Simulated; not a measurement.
# Simulated STM of Cu(111)-(√3×√3)R30°-H, hcp site, part 2 of 2

Aim: Tersoff-Hamann images and vacuum spectra of Cu(111)-(√3×√3)R30°-H, hcp site.

Plane-wave DFT, PBE, built-in PAW (the session's first sound run).

So far, work function, upper face (eV): step 2 (relaxation) 4.79.

## (3) Images and spectra (continued)

Band density in the ca plane at fractional y = 0.000, with atoms of Cu and H within 0.2 Å of it.

Ten steps, logarithmic in the rise over the least value, from '0' (0.00 × 1e0 Å⁻³) to '9' (8.33 × 1e0 Å⁻³), each cell a mean:
```
12588510000000000004785200000000000000000000
01244200000001221001342100000000000000000000
00111000000003674100110110000000000000000000
00000000000014897200000210000000000000000000
00000000000014786200000110000000000000000000
00000000122102443100000000000000000000000000
00000001465200110000000000000000000000000000
00000002798410000000000000000000000000000000
00000002687310000000000000000000000000000000
01122101343100000001221000000000000000000000
02466310011000000002564200000000000000000000
12699610000000000014896210000000000000000000
```
Columns run along c (16.0 Å, from fractional 0.30 to 0.97 of the cell), rows up along a (4.4 Å). Atoms in or near the plane, at fractional coordinates: Cu at (0.35, 0.00), Cu at (0.44, 0.33), Cu at (0.53, 0.67), Cu at (0.62, 0.00), H at (0.66, 0.67).

By hand: a state at energy E under a flat barrier decays with κ = 0.512 √(barrier in eV) Å⁻¹. For the window at +0.3 V the mean barrier is 4.78 − (+0.15) = 4.63 eV, so κ = 1.10 Å⁻¹ for states at the zone centre; the fit gives 1.22 Å⁻¹. It is larger, as for states with momentum along the surface, which decay faster.

Over the biases and setpoints the corrugation runs from 0.017 to 0.20 Å.

## (4) A changed input

A run with a changed input: it repeats the earlier run that gave the images with kpoints.mp_grid.grid from [18, 18, 1] to [4, 4, 1]; its output block differs too.

The input, input.yaml:

```yaml
crystal:
  lattice:
    - [4.4213289857, 0.0, 0.0]
    - [2.2106644929, 3.8289832201, 0.0]
    - [0.0, 0.0, 24.0215722815]
  atoms:
    - { symbol: Cu, position: [-1.7e-09, 0.0, 0.3538486116] }
    - { symbol: Cu, position: [0.333333335, 0.3333333317, 0.3538486116] }
    - { symbol: Cu, position: [0.6666666667, 0.6666666683, 0.3538486116] }
    - { symbol: Cu, position: [0.0, 0.6666666667, 0.4406137262] }
    - { symbol: Cu, position: [0.3333333333, 0.0, 0.4406137262] }
    - { symbol: Cu, position: [0.6666666667, 0.3333333333, 0.4406137262] }
    - { symbol: Cu, position: [0.0, 0.3333333333, 0.5287801761] }
    - { symbol: Cu, position: [0.3333333333, 0.6666666667, 0.5287801761] }
    - { symbol: Cu, position: [0.6666666667, 0.0, 0.5257835282] }
    - { symbol: Cu, position: [-0.0043883786, 0.0, 0.6156404244] }
    - { symbol: Cu, position: [0.3377217119, 0.3289449548, 0.6156404244] }
    - { symbol: Cu, position: [0.6666666667, 0.6710550452, 0.6156404244] }
    - { symbol: H, position: [0.6666666667, 1.0, 0.6551481417] }
kpoints:
  mp_grid: { grid: [4, 4, 1] }
hamiltonian:
  xc: pbe
scf:
  occupations: { method: fermi_dirac, width: 0.05 }
  convergence: { dr2_threshold: 1.0e-09 }
  n_extra_bands: 26
efield:
  axis: 3
  dipole_correction: true
  ramp_position: 0.97
  ramp_width: 0.06
output:
  band_densities: [{ e_range: [-1.0, 0] }, { e_range: [0, 1.0] }]
  write_potential: true
  write_density: true
  volumetric_format: npy
basis:
  ecutwfc: "600 eV"
```

Command:

```
> dft run input.yaml --threads 4 --pin off --max-ram 6144MiB --backend cpu --events-out ev --progress --plain --runs-dir out
```

Elapsed: 9.9 s, on 4 threads of AMD EPYC 9R14 (Zen 4), shared host; peak memory 1.8 GiB; 30 s of CPU time.

```csv
quantity,this run,earlier run,difference
"work function, upper face (eV)",4.690,4.779,-0.089
dipole along the normal (e·Å),-0.002907,0.001473,-0.0044
decay constant at -1 V (Å⁻¹),1.259,1.268,-0.0083
"corrugation at -1 V, setpoint from 3 Å (Å)",0.2481,0.1995,0.049
decay constant at +1 V (Å⁻¹),1.179,1.183,-0.0042
"corrugation at +1 V, setpoint from 3 Å (Å)",0.02414,0.01763,0.0065
```

What moves beyond 0.01 in its unit (for the dipole 0.5 % and 5e-5 e·Å, for corrugations under 0.1 Å a tenth of their size): dipole along the normal (-0.00438 e·Å), work function, upper face (-0.0888 eV), corrugation at -1 V, setpoint from 3 Å (+0.0487 Å) and corrugation at +1 V, setpoint from 3 Å (+0.00651 Å).

The change shows in the results, which are not taken further.

## (5) Varying the input

Another changed input: it repeats the earlier run that gave the images with scf.mixing.preconditioner to kerker; its output block differs too.

Edit input.yaml of step 4 so:

```diff
@@ -20,3 +20,3 @@
 kpoints:
-  mp_grid: { grid: [4, 4, 1] }
+  mp_grid: { grid: [18, 18, 1] }
 hamiltonian:
@@ -27,2 +27,3 @@
   n_extra_bands: 26
+  mixing: { preconditioner: kerker }
 efield:
```

Elapsed: 4.6 min, on 4 threads; peak memory 3.5 GiB.

Residual by cycle:

cycle, log10 residual and a bar from the least value:
```
        1       -0.7 ##############################
       10       -3.0 ####################
       19       -3.1 ####################
       28       -3.4 ###################
       37       -4.2 ###############
       46       -4.6 ##############
       55       -4.8 #############
       64       -4.9 ############
       73       -6.2 #######
       82       -6.9 ####
       91       -7.1 ###
      100       -7.8
```

After 100 cycles the residual stands at 1.6e-8, still falling.

The program's message: “Error: did not converge after 100 iterations: dr2 = 1.57e-8 (threshold 1.00e-9), under the density mixer `broyden`, which `scf.mixing.algorithm: auto` chose by the deck's other keys (type `scf.mixing. …”

## (6) Summary of results

| Property | Result |
| --- | --- |
| work function | 4.78 eV |
| filled states, sample bias -0.3 V, setpoint the mean density at 3 Å | corrugation 0.15 Å, highest over H |
| filled states, sample bias -0.3 V, setpoint the mean density at 5 Å | corrugation 0.053 Å, highest over H |
| filled states, sample bias -1 V, setpoint the mean density at 3 Å | corrugation 0.20 Å, highest over H |
| filled states, sample bias -1 V, setpoint the mean density at 5 Å | corrugation 0.069 Å, highest over H |
| filled states, sample bias -2 V, setpoint the mean density at 3 Å | corrugation 0.16 Å, highest over H |
| filled states, sample bias -2 V, setpoint the mean density at 5 Å | corrugation 0.055 Å, highest over H |
| empty states, sample bias +0.3 V, setpoint the mean density at 3 Å | corrugation 0.017 Å, highest 1.5 Å off the nearest upper atom (Cu) |
| empty states, sample bias +0.3 V, setpoint the mean density at 5 Å | corrugation 0.026 Å, highest 1.5 Å off the nearest upper atom (Cu) |
| empty states, sample bias +1 V, setpoint the mean density at 3 Å | corrugation 0.018 Å, highest 1.5 Å off the nearest upper atom (Cu) |
| empty states, sample bias +1 V, setpoint the mean density at 5 Å | corrugation 0.019 Å, highest 1.5 Å off the nearest upper atom (Cu) |
| empty states, sample bias +2 V, setpoint the mean density at 3 Å | corrugation 0.091 Å, highest 1.5 Å off the nearest upper atom (Cu) |
| empty states, sample bias +2 V, setpoint the mean density at 5 Å | corrugation 0.043 Å, highest 1.5 Å off the nearest upper atom (Cu) |

In words: The bright spots lie over H in the filled states and over a site between the upper atoms in the empty states, with corrugations from 0.017 to 0.20 Å. Between 3 and 5 Å the density falls as exp(−2κz) with κ from 1.06 to 1.29 Å⁻¹, so the current drops by a factor of 8.4 to 13 per ångström. The Tersoff-Hamann model takes an s-wave tip and leaves out forces between tip and sample. The in-plane cell was held at the value typed in, not relaxed.

[Logs are printed without paths, hosts, clocks, repeated set-up lines and the standing remarks that a program may print on its own settings, such as how far it seeks lower states.]

[Hosts, paths, dates, database ids (printed as entryN), source tags and the programs' standing remarks are cut or masked in the printed files.]
